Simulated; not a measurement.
# Calculated records

```json
{"subject": "Simulated STM of Au(110)-(1x2)-Bi surface alloy", "lattice_ang": [[8.16, 0.0, 0.0], [0.0, 2.885, 0.0], [0.0, 0.0, 23.262]], "atoms": [["Au", 0.0, 0.0, 0.3654], ["Au", 0.5, 0.0, 0.3654], ["Au", 0.25, 0.5, 0.4274], ["Au", 0.75, 0.5, 0.4274], ["Au", 0.0, 1.0, 0.4857], ["Au", 0.5, 1.0, 0.4896], ["Au", 0.2496, 0.5, 0.5518], ["Au", 0.7504, 0.5, 0.5518], ["Au", 0.0, 1.0, 0.6049], ["Bi", 0.5, 1.0, 0.6197]], "method": "plane-wave DFT, LDA, built-in PAW; Tersoff-Hamann images (and 3 further levels or steps)", "program": "unnamed code", "settings_of_one_run": "cutoff 420 eV, 8×20×1 k-mesh, Fermi-Dirac occupations, smearing width 0.05 eV, surface Au(110)-(1x2)-Bi surface alloy, biases (-0.1, -0.5, -1, 0.1, 0.5, 1) V, heights (3, 5) Å", "cost": "6 runs, 11 min in all on 4 threads of Arm Neoverse V1, shared host (the runs of this entry)", "notes": "The program’s warnings: xc potential rough in thin density. Windows of 0.1 eV or less hold few states of the mesh, so their images are sensitive to sampling. The in-plane cell was held at the value typed in, not relaxed. Spin-orbit coupling is left out, which matters for the bands of elements this heavy.", "results": {"work_function": "4.35 eV", "filled_states_sample_bias_minus_0p1_v_setpoint_the_mean_density_at_3_a": "corrugation 0.83 Å, highest over Bi", "filled_states_sample_bias_minus_0p1_v_setpoint_the_mean_density_at_5_a": "corrugation 0.42 Å, highest over Bi", "filled_states_sample_bias_minus_0p5_v_setpoint_the_mean_density_at_3_a": "corrugation 0.93 Å, highest over Bi", "filled_states_sample_bias_minus_0p5_v_setpoint_the_mean_density_at_5_a": "corrugation 0.68 Å, highest over Bi", "filled_states_sample_bias_minus_1_v_setpoint_the_mean_density_at_3_a": "corrugation 0.91 Å, highest over Bi", "filled_states_sample_bias_minus_1_v_setpoint_the_mean_density_at_5_a": "corrugation 0.66 Å, highest over Bi", "empty_states_sample_bias_plus_0p1_v_setpoint_the_mean_density_at_3_a": "corrugation 0.99 Å, highest over Bi", "empty_states_sample_bias_plus_0p1_v_setpoint_the_mean_density_at_5_a": "corrugation 0.67 Å, highest over Bi", "empty_states_sample_bias_plus_0p5_v_setpoint_the_mean_density_at_3_a": "corrugation 0.89 Å, highest over Bi", "empty_states_sample_bias_plus_0p5_v_setpoint_the_mean_density_at_5_a": "corrugation 0.69 Å, highest over Bi", "empty_states_sample_bias_plus_1_v_setpoint_the_mean_density_at_3_a": "corrugation 0.73 Å, highest over Bi", "empty_states_sample_bias_plus_1_v_setpoint_the_mean_density_at_5_a": "corrugation 0.45 Å, highest over Bi"}}
```

[Logs are printed without paths, hosts, clocks, repeated set-up lines and the standing remarks that a program may print on its own settings, such as how far it seeks lower states.]

[Hosts, paths, dates, database ids (printed as entryN), source tags and the programs' standing remarks are cut or masked in the printed files.]
